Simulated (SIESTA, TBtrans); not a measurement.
# Transport through 1 layer of Al in Ir(111), on the host's in-plane sites, first of a series, part 2 of 3

How does the conductance change along a series of junctions, the first being 1 layer of Al in Ir(111), on the host's in-plane sites? The current runs along the third cell vector; the first and last atoms are layers of the leads.

SIESTA 5.4.2 and TBtrans 5.4.2; PBE, numerical atomic orbitals (DZP), PseudoDojo norm-conserving files converted to PSML; Green functions with half-infinite leads (the session's first sound run).

So far. Step 2 (Bulk run of the lead): SIESTA lists orbital radii in bohr. The longest on the lead's atoms, 5.96 bohr, is 3.15 Å, so two such orbitals overlap up to 6.31 Å; the nearest atoms of layers two apart are 9.08 Å apart. The projectors of the pseudopotentials let the Hamiltonian reach a little farther than the overlap. Step 3 (The junction at zero bias, 15 atoms, case layers 1): This run is periodic; the leads' self-energies come in only at the next step.

## 4. Transmission at zero bias, 15 atoms, case layers 1

This step: PBE, numerical atomic orbitals (DZP), PseudoDojo norm-conserving files converted to PSML; Hamiltonian of the periodic cell between leads' self-energies (TBtrans 5.4.2).

With the Hamiltonian fixed, the transmission follows on an energy grid along the real axis; no further self-consistency is needed.

Contents of TBT.fdf:

```
TS.Voltage 0 eV
TBT.HS DEV.TSHS
%block TBT.k
  18 0 0 0.0
  0 18 0 0.0
  0 0 1 0.0
%endblock TBT.k
%block TBT.Contour.line
  from -1.02 eV to 1.02 eV
  delta 0.04 eV
  method mid-rule
%endblock TBT.Contour.line
TBT.T.Bulk true
TBT.DOS.Gf true
TBT.T.Eig 0
TBT.Elecs.Eta 0.0001 eV
%include DEV.fdf
```

Run with:

```bash
OMP_NUM_THREADS=1 mpirun -n 4 tbtrans TBT.fdf > s0.tbt0.out
```

What it wrote:

```text
[set-up: chosen lines alone; mixer, timer, moment and ruler lines and repeats of a warning are left out throughout]
                           *  WELCOME TO TBtrans  *
reinit: Reading from file TBT.fdf
reinit: System Label: DEV
tbt: Number of transport k-points = 164
tbt: Electronic temperature (reference)             =  300.0000 K
tbt: No applied bias
tbt:           >> Electrodes <<
tbt: >> Left
tbt:   Chemical shift                               =    0.000000 eV
tbt:   Electronic temperature                       =  300.000000 K
tbt:   Electrode self-energy imaginary Eta          =  0.1000E-03 eV
tbt: >> Right
tbt:   Chemical shift                               =    0.000000 eV
tbt:   Electronic temperature                       =  300.000000 K
tbt:   Electrode self-energy imaginary Eta          =  0.1000E-03 eV
ts:              >> TBtrans contour <<
 Left principal cell is perfect!
 Right principal cell is perfect!
Region (9): [A]-device
  [ 4 -- 12 ]
  [ 1 -- 3 ]
  [ 4 -- 5 ]
  [ 13 -- 15 ]
  [ 11 -- 12 ]
Region (4): [TRI] device region
tbt: [memory] sum of electrode and sparse: 8.426 MB
tbt: Estimated file size of DEV.TBT.nc: 9.008 MB
[...]
Currents (ensure entire Fermi function window):
Left -> Right, V [V] / I [A]:  0.00000     V /  0.00000     A
Left -> Right, V [V] / P [W]:  0.00000     V /  0.00000     W
```

Run time: 56 s. Hardware: 4 MPI ranks of Arm Neoverse V1, shared host; peak memory 0.23 GiB.

This step gave:

```yaml
transmission_at_the_fermi_level: 0.4214
open_channels_of_the_lead: 1.690
conductance: 0.4258 G₀
conductance_per_area: 5.09e14 S/m²
thermopower: -5.922 μV/K
```

One spin. Table of transmission by energy, zero at the Fermi level:

| energy (eV) | transmission |
| --- | --- |
| -1.000 | 0.508 |
| -0.920 | 0.495 |
| -0.800 | 0.474 |
| -0.720 | 0.473 |
| -0.600 | 0.451 |
| -0.520 | 0.458 |
| -0.440 | 0.406 |
| -0.320 | 0.422 |
| -0.240 | 0.458 |
| -0.200 | 0.461 |
| -0.160 | 0.414 |
| -0.040 | 0.409 |
| 0.000 | 0.421 |
| 0.040 | 0.440 |
| 0.160 | 0.520 |
| 0.240 | 0.538 |
| 0.280 | 0.552 |
| 0.320 | 0.520 |
| 0.440 | 0.636 |
| 0.520 | 0.634 |
| 0.600 | 0.657 |
| 0.720 | 0.713 |
| 0.800 | 0.716 |
| 0.920 | 0.768 |
| 1.000 | 0.795 |

At the mean Fermi level; k in fractions of b1, b2. Transmission by k, the first 40 of 164 rows:

| k1 | k2 | weight | t |
| --- | --- | --- | --- |
| -0.4444 | -1.69e-17 | 0.006173 | 0.1466 |
| -0.3889 | -3.51e-17 | 0.006173 | 0.001879 |
| -0.3333 | 6.09e-18 | 0.006173 | 0.8571 |
| -0.2778 | 7.66e-18 | 0.006173 | 0.8753 |
| -0.2222 | -8.43e-18 | 0.006173 | 0.8762 |
| -0.1667 | 3.04e-18 | 0.006173 | 0.8213 |
| -0.1111 | -4.21e-18 | 0.006173 | 0.6227 |
| -0.05556 | -2.11e-18 | 0.006173 | 0.1573 |
| 0 | 0 | 0.003086 | 9.20e-4 |
| 0.5 | 3.82e-17 | 0.003086 | 0.0233 |
| -0.4444 | 0.05556 | 0.006173 | 0.1751 |
| -0.3889 | 0.05556 | 0.006173 | 0.006211 |
| -0.3333 | 0.05556 | 0.006173 | 0.9356 |
| -0.2778 | 0.05556 | 0.006173 | 0.5508 |
| -0.2222 | 0.05556 | 0.006173 | 0.861 |
| -0.1667 | 0.05556 | 0.006173 | 0.8438 |
| -0.1111 | 0.05556 | 0.006173 | 0.7511 |
| -0.05556 | 0.05556 | 0.006173 | 0.5089 |
| 0 | 0.05556 | 0.006173 | 0.1572 |
| 0.05556 | 0.05556 | 0.006173 | 0.1573 |
| 0.1111 | 0.05556 | 0.006173 | 0.5089 |
| 0.1667 | 0.05556 | 0.006173 | 0.7511 |
| 0.2222 | 0.05556 | 0.006173 | 0.8438 |
| 0.2778 | 0.05556 | 0.006173 | 0.861 |
| 0.3333 | 0.05556 | 0.006173 | 0.5506 |
| 0.3889 | 0.05556 | 0.006173 | 0.9356 |
| 0.4444 | 0.05556 | 0.006173 | 0.006213 |
| 0.5 | 0.05556 | 0.006173 | 0.1751 |
| -0.4444 | 0.1111 | 0.006173 | 0.03828 |
| -0.3889 | 0.1111 | 0.006173 | 0.1054 |
| -0.3333 | 0.1111 | 0.006173 | 0.6686 |
| -0.2778 | 0.1111 | 0.006173 | 0.6895 |
| -0.2222 | 0.1111 | 0.006173 | 0.1574 |
| -0.1667 | 0.1111 | 0.006173 | 0.8267 |
| -0.1111 | 0.1111 | 0.006173 | 0.8072 |
| -0.05556 | 0.1111 | 0.006173 | 0.7511 |
| 0 | 0.1111 | 0.006173 | 0.6227 |
| 0.05556 | 0.1111 | 0.006173 | 0.5089 |
| 0.1111 | 0.1111 | 0.006173 | 0.6227 |
| 0.1667 | 0.1111 | 0.006173 | 0.7511 |

Mulliken DOS an atom, one spin over height of the atomic layer and energy from the Fermi level.

Values in states/eV, 22 rows by 9 columns, each cell a mean:
```
0.55 0.45 0.59 0.23 0.59 0.44 0.49 0.51 0.54
0.78 0.64 0.61 0.20 0.61 0.65 0.73 0.63 0.75
0.82 0.73 0.52 0.15 0.52 0.72 0.74 0.76 0.85
0.87 0.77 0.55 0.14 0.55 0.77 0.80 0.82 0.92
0.98 0.79 0.54 0.13 0.54 0.78 0.88 0.91 0.92
0.86 0.75 0.51 0.13 0.51 0.75 0.79 0.85 0.78
0.76 0.72 0.53 0.14 0.53 0.72 0.72 0.72 0.73
0.63 0.66 0.53 0.13 0.54 0.67 0.60 0.46 0.60
0.61 0.65 0.52 0.13 0.52 0.65 0.57 0.44 0.52
0.72 0.71 0.53 0.12 0.52 0.71 0.68 0.67 0.70
0.53 0.60 0.46 0.11 0.45 0.60 0.50 0.56 0.55
0.42 0.51 0.41 0.10 0.41 0.51 0.40 0.50 0.53
0.30 0.44 0.43 0.10 0.43 0.44 0.28 0.34 0.38
0.34 0.42 0.55 0.11 0.55 0.42 0.32 0.37 0.36
0.38 0.39 0.47 0.11 0.46 0.39 0.36 0.37 0.39
0.48 0.44 0.51 0.11 0.51 0.43 0.45 0.43 0.42
0.64 0.48 0.54 0.11 0.54 0.48 0.62 0.55 0.64
0.59 0.45 0.51 0.11 0.50 0.44 0.54 0.51 0.64
0.51 0.42 0.51 0.11 0.51 0.42 0.50 0.54 0.60
0.45 0.41 0.52 0.11 0.52 0.41 0.43 0.45 0.45
0.44 0.44 0.56 0.13 0.56 0.44 0.42 0.46 0.42
0.42 0.46 0.61 0.13 0.61 0.46 0.41 0.46 0.36
```
Columns: height of the atomic layer (Å) from 7.82 to 26.0; rows upwards: energy from the Fermi level (eV) from -1 to 1.

One spin. Table of open channels of the lead by energy, zero at the Fermi level:

| energy (eV) | open channels of the lead |
| --- | --- |
| -1.000 | 1.54 |
| -0.960 | 1.54 |
| -0.880 | 1.50 |
| -0.840 | 1.50 |
| -0.800 | 1.50 |
| -0.720 | 1.54 |
| -0.680 | 1.59 |
| -0.640 | 1.65 |
| -0.560 | 1.71 |
| -0.520 | 1.63 |
| -0.440 | 1.52 |
| -0.400 | 1.56 |
| -0.360 | 1.52 |
| -0.280 | 1.45 |
| -0.240 | 1.45 |
| -0.200 | 1.45 |
| -0.120 | 1.45 |
| -0.080 | 1.52 |
| -0.040 | 1.58 |
| 0.000 | 1.69 |
| 0.040 | 1.69 |
| 0.080 | 1.71 |
| 0.120 | 1.75 |
| 0.200 | 1.78 |
| 0.240 | 1.78 |
| 0.280 | 1.75 |
| 0.360 | 1.87 |
| 0.400 | 1.86 |
| 0.440 | 1.99 |
| 0.520 | 2.04 |
| 0.560 | 1.97 |
| 0.640 | 2.02 |
| 0.680 | 1.97 |
| 0.720 | 1.91 |
| 0.800 | 1.75 |
| 0.840 | 1.69 |
| 0.880 | 1.56 |
| 0.960 | 1.25 |
| 1.000 | 1.16 |

One spin; device region. Density of states, device against energy, zero at the Fermi level; read off at these points:

energy (eV), density of states, device (states/eV) and a bar from the least value:
```
   -1.000       3.97 #######
   -0.920       3.83 ######
   -0.800       3.63 ####
   -0.720       3.78 #####
   -0.600       3.98 #######
   -0.520       4.51 ###########
   -0.440       3.84 ######
   -0.320       3.31 ##
   -0.240       3.42 ##
   -0.160       3.10 
   -0.040       3.75 #####
    0.000       4.28 #########
    0.040       4.27 #########
    0.120       5.63 ###################
    0.160       5.36 #################
    0.240       4.49 ###########
    0.280       4.92 ##############
    0.320       4.60 ###########
    0.440       6.23 ########################
    0.520       6.00 ######################
    0.600       7.01 ##############################
    0.720       6.26 ########################
    0.800       5.74 ####################
    0.880       6.06 #######################
    0.920       4.87 ##############
    1.000       4.16 ########
```

The conductance is 0.426 G0. By hand: With G0 = 2e²/h = 77.48 µS, G = 0.426 × 77.48 µS = 33.0 µS, a resistance of 30.3 kΩ a cell. Mott's formula S = −(π²k²T/3e) d ln T/dE has the factor 7.33 µV/K × eV at 300 K; T(−0.05 eV) = 0.4081 and T(+0.05 eV) = 0.4453 give a slope of 0.871 per eV and S ≈ -6.38 µV/K, against -5.92 from the full integral. Per area that is a resistance of 0.00197 Ω µm², or 1.46 fΩ m² once the contact resistance of the lead's 1.650 channels (thermal mean) is taken off.

## 5. The junction at zero bias, 15 atoms, case layers 2

This step: PBE, numerical atomic orbitals (DZP), PseudoDojo norm-conserving files converted to PSML; periodic run of the junction (SIESTA 5.4.2).

System of this step: 2 layers of Al in Ir(111), on the host's in-plane sites. The cell holds 15 atoms: 13 Ir and 2 Al. Cell: a = 2.737 Å, b = 2.737 Å, c = 34.130 Å, α = 90.0°, β = 90.0°, γ = 60.0°. Regions: left electrode layer, 3 atoms (3 Ir); scattering region, 9 atoms (7 Ir and 2 Al); right electrode layer, 3 atoms (3 Ir). The structure's axis is c.

Changed here: layers 2.

Contents of DEV.fdf:

```
SystemLabel DEV
NumberOfAtoms 15
NumberOfSpecies 2
%block ChemicalSpeciesLabel
  1 77 Ir
  2 13 Al
%endblock ChemicalSpeciesLabel
LatticeConstant 1.0 Ang
%block LatticeVectors
  2.736503 0.000000 0.000000
  1.368252 2.369881 0.000000
  0.000000 0.000000 34.130328
%endblock LatticeVectors
AtomicCoordinatesFormat Ang
%block AtomicCoordinatesAndAtomicSpecies
  0.000000 0.000000 1.117173 1
  1.368252 0.789960 3.351518 1
  2.736503 1.579921 5.585864 1
  0.000000 0.000000 7.820209 1
  1.368252 0.789960 10.054555 1
  2.736503 1.579921 12.288900 1
  0.000000 0.000000 14.677032 2
  1.368252 0.789960 17.218950 2
  2.736503 1.579921 19.607082 1
  0.000000 0.000000 21.841428 1
  1.368252 0.789960 24.075773 1
  2.736503 1.579921 26.310119 1
  0.000000 0.000000 28.544464 1
  1.368252 0.789960 30.778810 1
  2.736503 1.579921 33.013155 1
%endblock AtomicCoordinatesAndAtomicSpecies
XC.Functional GGA
XC.Authors PBE
PAO.BasisSize DZP
PAO.EnergyShift 0.01 Ry
PAO.SplitNorm 0.15
Mesh.Cutoff 300 Ry
ElectronicTemperature 300 K
Spin non-polarized
MaxSCFIterations 200
SCF.MustConverge true
SCF.DM.Tolerance 0.0001
SCF.H.Tolerance 0.001 eV
SCF.Mixer.Method Pulay
SCF.Mixer.Weight 0.05
SCF.Mixer.History 10
WriteMullikenPop 1
%block kgrid.MonkhorstPack
  10 0 0 0.0
  0 10 0 0.0
  0 0 2 0.0
%endblock kgrid.MonkhorstPack
%block TS.Elecs
  Left
  Right
%endblock TS.Elecs
%block TS.Elec.Left
  HS ELEC.TSHS
  DM-init bulk
  chemical-potential Left
  semi-inf-direction -A3
  electrode-position 1
  bulk true
  Eta 0.0001 eV
  Out-of-core true
  tbt.Out-of-core false
%endblock TS.Elec.Left
%block TS.Elec.Right
  HS ELEC.TSHS
  DM-init bulk
  chemical-potential Right
  semi-inf-direction +A3
  electrode-position end -1
  bulk true
  Eta 0.0001 eV
  Out-of-core true
  tbt.Out-of-core false
%endblock TS.Elec.Right
%block TS.ChemPots
  Left
  Right
%endblock TS.ChemPots
%block TS.ChemPot.Left
  mu V/2
  contour.eq
    begin
      C-Left
      T-Left
    end
%endblock TS.ChemPot.Left
%block TS.Contour.C-Left
  part circle
  from -120.0 eV + V/2 to -10 kT + V/2
  points 40
  method g-legendre
%endblock TS.Contour.C-Left
%block TS.Contour.T-Left
  part tail
  from prev to inf
  points 10
  method g-fermi
%endblock TS.Contour.T-Left
%block TS.ChemPot.Right
  mu -V/2
  contour.eq
    begin
      C-Right
      T-Right
    end
%endblock TS.ChemPot.Right
%block TS.Contour.C-Right
  part circle
  from -120.0 eV - V/2 to -10 kT - V/2
  points 40
  method g-legendre
%endblock TS.Contour.C-Right
%block TS.Contour.T-Right
  part tail
  from prev to inf
  points 10
  method g-fermi
%endblock TS.Contour.T-Right
TS.Elecs.Neglect.Principal true
TS.Contours.Eq.Pole 2.5 eV
%block TS.Contours.nEq
  neq
%endblock TS.Contours.nEq
%block TS.Contour.nEq.neq
  part line
  from -|V|/2 - 5 kT to |V|/2 + 5 kT
  delta 0.02 eV
  method mid-rule
%endblock TS.Contour.nEq.neq
Diag.ParallelOverK true
SaveElectrostaticPotential true
DM.UseSaveDM true
SolutionMethod diagon
TS.HS.Save true
```

Run with:

```bash
OMP_NUM_THREADS=1 mpirun -n 4 siesta DEV.fdf > s1.scf0.out
```

What it wrote:

```text
[...]
initatomlists: Number of atoms, orbitals, and projectors:     15   273   452
siesta: k-grid: Number of k-points = 116
Attempting to read DM from file... Failed...
InitMesh: MESH = 30 x 30 x 360 = 324000
[...]
iscf     Eharris(eV)        E_KS(eV)     FreeEng(eV)     dDmax    Ef(eV) dHmax(eV)
[...]
scf:   30   -40848.412833   -40848.412835   -40848.435632  0.000053 -1.854867  0.003409
   scf:   31   -40848.412830   -40848.412833   -40848.435632  0.000088 -1.854971  0.001735
   scf:   32   -40848.412833   -40848.412833   -40848.435632  0.000031 -1.855034  0.001283
   scf:   33   -40848.412832   -40848.412832   -40848.435632  0.000023 -1.855072  0.000722
[...]
SCF Convergence by DM+H criterion
max |DM_out - DM_in|         :     0.0000230094
max |H_out - H_in|      (eV) :     0.0007221016
SCF cycle converged after 33 iterations
siesta:         Total =  -40848.412832
siesta:         Fermi =      -1.855072
Job completed
```

Wall time 2.1 min (4 MPI ranks); peak memory 1.1 GiB.

Counted from each run's Fermi level, the end layer's on-site energies lie 0.017 eV from those of the bulk electrode, a small step on average. The largest force on an atom between the electrode layers is 1.4 eV/Å, so this geometry lies well off its minimum at this level.

## 6. T(E) at 0 V, 15 atoms, case layers 2

This step: PBE, numerical atomic orbitals (DZP), PseudoDojo norm-conserving files converted to PSML; Hamiltonian of the periodic cell between leads' self-energies (TBtrans 5.4.2).

TBT.fdf is that of step 4.

Run with:

```bash
OMP_NUM_THREADS=1 mpirun -n 4 tbtrans TBT.fdf > s1.tbt0.out
```

What it wrote:

```text
[set-up: chosen lines alone; mixer, timer, moment and ruler lines and repeats of a warning are left out throughout]
                           *  WELCOME TO TBtrans  *
reinit: Reading from file TBT.fdf
reinit: System Label: DEV
tbt: Number of transport k-points = 164
tbt: Electronic temperature (reference)             =  300.0000 K
tbt: No applied bias
tbt:           >> Electrodes <<
tbt: >> Left
tbt:   Chemical shift                               =    0.000000 eV
tbt:   Electronic temperature                       =  300.000000 K
[...]
tbt:   Electronic temperature                       =  300.000000 K
tbt:   Electrode self-energy imaginary Eta          =  0.1000E-03 eV
ts:              >> TBtrans contour <<
 Left principal cell is perfect!
 Right principal cell is perfect!
Region (9): [A]-device
  [ 4 -- 12 ]
  [ 1 -- 3 ]
  [ 4 -- 5 ]
  [ 13 -- 15 ]
  [ 11 -- 12 ]
Region (4): [TRI] device region
tbt: [memory] sum of electrode and sparse: 8.616 MB
tbt: Estimated file size of DEV.TBT.nc: 8.817 MB
[...]
Currents (ensure entire Fermi function window):
Left -> Right, V [V] / I [A]:  0.00000     V /  0.00000     A
Left -> Right, V [V] / P [W]:  0.00000     V /  0.00000     W
```

Run time: 61 s. Hardware: 4 MPI ranks; peak memory 0.21 GiB.

One spin. Table of transmission by energy, zero at the Fermi level:

| energy (eV) | transmission |
| --- | --- |
| -1.000 | 0.513 |
| -0.920 | 0.523 |
| -0.880 | 0.543 |
| -0.800 | 0.558 |
| -0.720 | 0.543 |
| -0.640 | 0.565 |
| -0.600 | 0.596 |
| -0.520 | 0.637 |
| -0.440 | 0.621 |
| -0.360 | 0.617 |
| -0.320 | 0.656 |
| -0.240 | 0.709 |
| -0.160 | 0.629 |
| -0.120 | 0.641 |
| -0.040 | 0.689 |
| 0.000 | 0.704 |
| 0.040 | 0.712 |
| 0.120 | 0.715 |
| 0.160 | 0.717 |
| 0.240 | 0.745 |
| 0.320 | 0.723 |
| 0.360 | 0.797 |
| 0.440 | 0.822 |
| 0.520 | 0.779 |
| 0.600 | 0.800 |
| 0.640 | 0.788 |
| 0.720 | 0.763 |
| 0.800 | 0.725 |
| 0.880 | 0.792 |
| 0.920 | 0.736 |
| 1.000 | 0.658 |

The conductance is 0.698 G0, 1.6 times that of the case layers 1. Per area that is a resistance of 0.00120 Ω µm², or 0.692 fΩ m² once the contact resistance of the lead's 1.650 channels (thermal mean) is taken off.

## 7. Self-consistent junction, 0 V, 15 atoms, case layers 3

This step: PBE, numerical atomic orbitals (DZP), PseudoDojo norm-conserving files converted to PSML; periodic run of the junction (SIESTA 5.4.2).

System of this step: 3 layers of Al in Ir(111), on the host's in-plane sites. The cell holds 15 atoms: 12 Ir and 3 Al. Its edges and angles: a = 2.737 Å, b = 2.737 Å, c = 34.438 Å, α = 90.0°, β = 90.0°, γ = 60.0°. Regions: left electrode layer, 3 atoms (3 Ir); scattering region, 9 atoms (6 Ir and 3 Al); right electrode layer, 3 atoms (3 Ir). The structure's axis is c.

Changed here: layers 3.

DEV.fdf: that of step 5 with these lines changed.

```diff
@@ -11,3 +11,3 @@
   1.368252 2.369881 0.000000
-  0.000000 0.000000 34.130328
+  0.000000 0.000000 34.437901
 %endblock LatticeVectors
@@ -23,9 +23,9 @@
   1.368252 0.789960 17.218950 2
-  2.736503 1.579921 19.607082 1
-  0.000000 0.000000 21.841428 1
-  1.368252 0.789960 24.075773 1
-  2.736503 1.579921 26.310119 1
-  0.000000 0.000000 28.544464 1
-  1.368252 0.789960 30.778810 1
-  2.736503 1.579921 33.013155 1
+  2.736503 1.579921 19.760868 2
+  0.000000 0.000000 22.149000 1
+  1.368252 0.789960 24.383346 1
+  2.736503 1.579921 26.617691 1
+  0.000000 0.000000 28.852037 1
+  1.368252 0.789960 31.086382 1
+  2.736503 1.579921 33.320728 1
 %endblock AtomicCoordinatesAndAtomicSpecies
```

Run with:

```bash
OMP_NUM_THREADS=1 mpirun -n 4 siesta DEV.fdf > s2.scf0.out
```

What it wrote:

```text
[...]
initatomlists: Number of atoms, orbitals, and projectors:     15   267   438
siesta: k-grid: Number of k-points = 116
Attempting to read DM from file... Failed...
InitMesh: MESH = 30 x 30 x 360 = 324000
[...]
iscf     Eharris(eV)        E_KS(eV)     FreeEng(eV)     dDmax    Ef(eV) dHmax(eV)
[...]
scf:   30   -37778.931340   -37778.931343   -37778.961237  0.000123 -2.094122  0.002281
   scf:   31   -37778.931342   -37778.931343   -37778.961237  0.000041 -2.094189  0.002528
   scf:   32   -37778.931342   -37778.931342   -37778.961237  0.000025 -2.094212  0.001181
   scf:   33   -37778.931337   -37778.931340   -37778.961237  0.000064 -2.094282  0.000969
[...]
SCF Convergence by DM+H criterion
max |DM_out - DM_in|         :     0.0000636748
max |H_out - H_in|      (eV) :     0.0009691238
SCF cycle converged after 33 iterations
siesta:         Total =  -37778.931340
siesta:         Fermi =      -2.094282
Job completed
```

Elapsed: 2.1 min, on 4 MPI ranks; peak memory 1.1 GiB.

Counted from each run's Fermi level, the end layer's on-site energies lie 0.017 eV from those of the bulk electrode, a small step on average. The largest force on an atom between the electrode layers is 1.5 eV/Å, so this geometry lies well off its minimum at this level.

## 8. T(E) at 0 V, 15 atoms, case layers 3

This step: PBE, numerical atomic orbitals (DZP), PseudoDojo norm-conserving files converted to PSML; Hamiltonian of the periodic cell between leads' self-energies (TBtrans 5.4.2).

TBT.fdf is that of step 6.

Run with:

```bash
OMP_NUM_THREADS=1 mpirun -n 4 tbtrans TBT.fdf > s2.tbt0.out
```

What it wrote:

```text
[set-up: chosen lines alone; mixer, timer, moment and ruler lines and repeats of a warning are left out throughout]
                           *  WELCOME TO TBtrans  *
reinit: Reading from file TBT.fdf
reinit: System Label: DEV
tbt: Number of transport k-points = 164
tbt: Electronic temperature (reference)             =  300.0000 K
tbt: No applied bias
tbt:           >> Electrodes <<
tbt: >> Left
tbt:   Chemical shift                               =    0.000000 eV
tbt:   Electronic temperature                       =  300.000000 K
[...]
tbt:   Electronic temperature                       =  300.000000 K
tbt:   Electrode self-energy imaginary Eta          =  0.1000E-03 eV
ts:              >> TBtrans contour <<
 Left principal cell is perfect!
 Right principal cell is perfect!
Region (9): [A]-device
  [ 4 -- 12 ]
  [ 1 -- 3 ]
  [ 4 -- 5 ]
  [ 13 -- 15 ]
  [ 11 -- 12 ]
Region (4): [TRI] device region
tbt: [memory] sum of electrode and sparse: 8.683 MB
tbt: Estimated file size of DEV.TBT.nc: 8.625 MB
[...]
Currents (ensure entire Fermi function window):
Left -> Right, V [V] / I [A]:  0.00000     V /  0.00000     A
Left -> Right, V [V] / P [W]:  0.00000     V /  0.00000     W
```

Elapsed: 59 s, on 4 MPI ranks; peak memory 0.22 GiB.

One spin. Transmission against energy, zero at the Fermi level:

| energy (eV) | transmission |
| --- | --- |
| -1.000 | 0.496 |
| -0.920 | 0.555 |
| -0.800 | 0.611 |
| -0.720 | 0.534 |
| -0.600 | 0.565 |
| -0.560 | 0.573 |
| -0.520 | 0.557 |
| -0.440 | 0.525 |
| -0.320 | 0.515 |
| -0.280 | 0.536 |
| -0.240 | 0.501 |
| -0.160 | 0.519 |
| -0.040 | 0.534 |
| 0.000 | 0.542 |
| 0.040 | 0.557 |
| 0.160 | 0.575 |
| 0.240 | 0.627 |
| 0.320 | 0.580 |
| 0.440 | 0.700 |
| 0.520 | 0.724 |
| 0.600 | 0.750 |
| 0.640 | 0.767 |
| 0.720 | 0.723 |
| 0.800 | 0.623 |
| 0.920 | 0.599 |
| 1.000 | 0.555 |

The conductance is 0.545 G0, 28 % over that of the case layers 1. Per area that is a resistance of 0.00154 Ω µm², or 1.03 fΩ m² once the contact resistance of the lead's 1.650 channels (thermal mean) is taken off.

(Continued in part 3 of 3.)

[Logs are printed without paths, hosts, clocks, repeated set-up lines and the standing remarks that a program may print on its own settings, such as how far it seeks lower states.]

[Hosts, paths, dates, database ids (printed as entryN), source tags and the programs' standing remarks are cut or masked in the printed files.]

[The hand estimate by Mott's formula is printed only where it lies within 25 % of the full integral.]
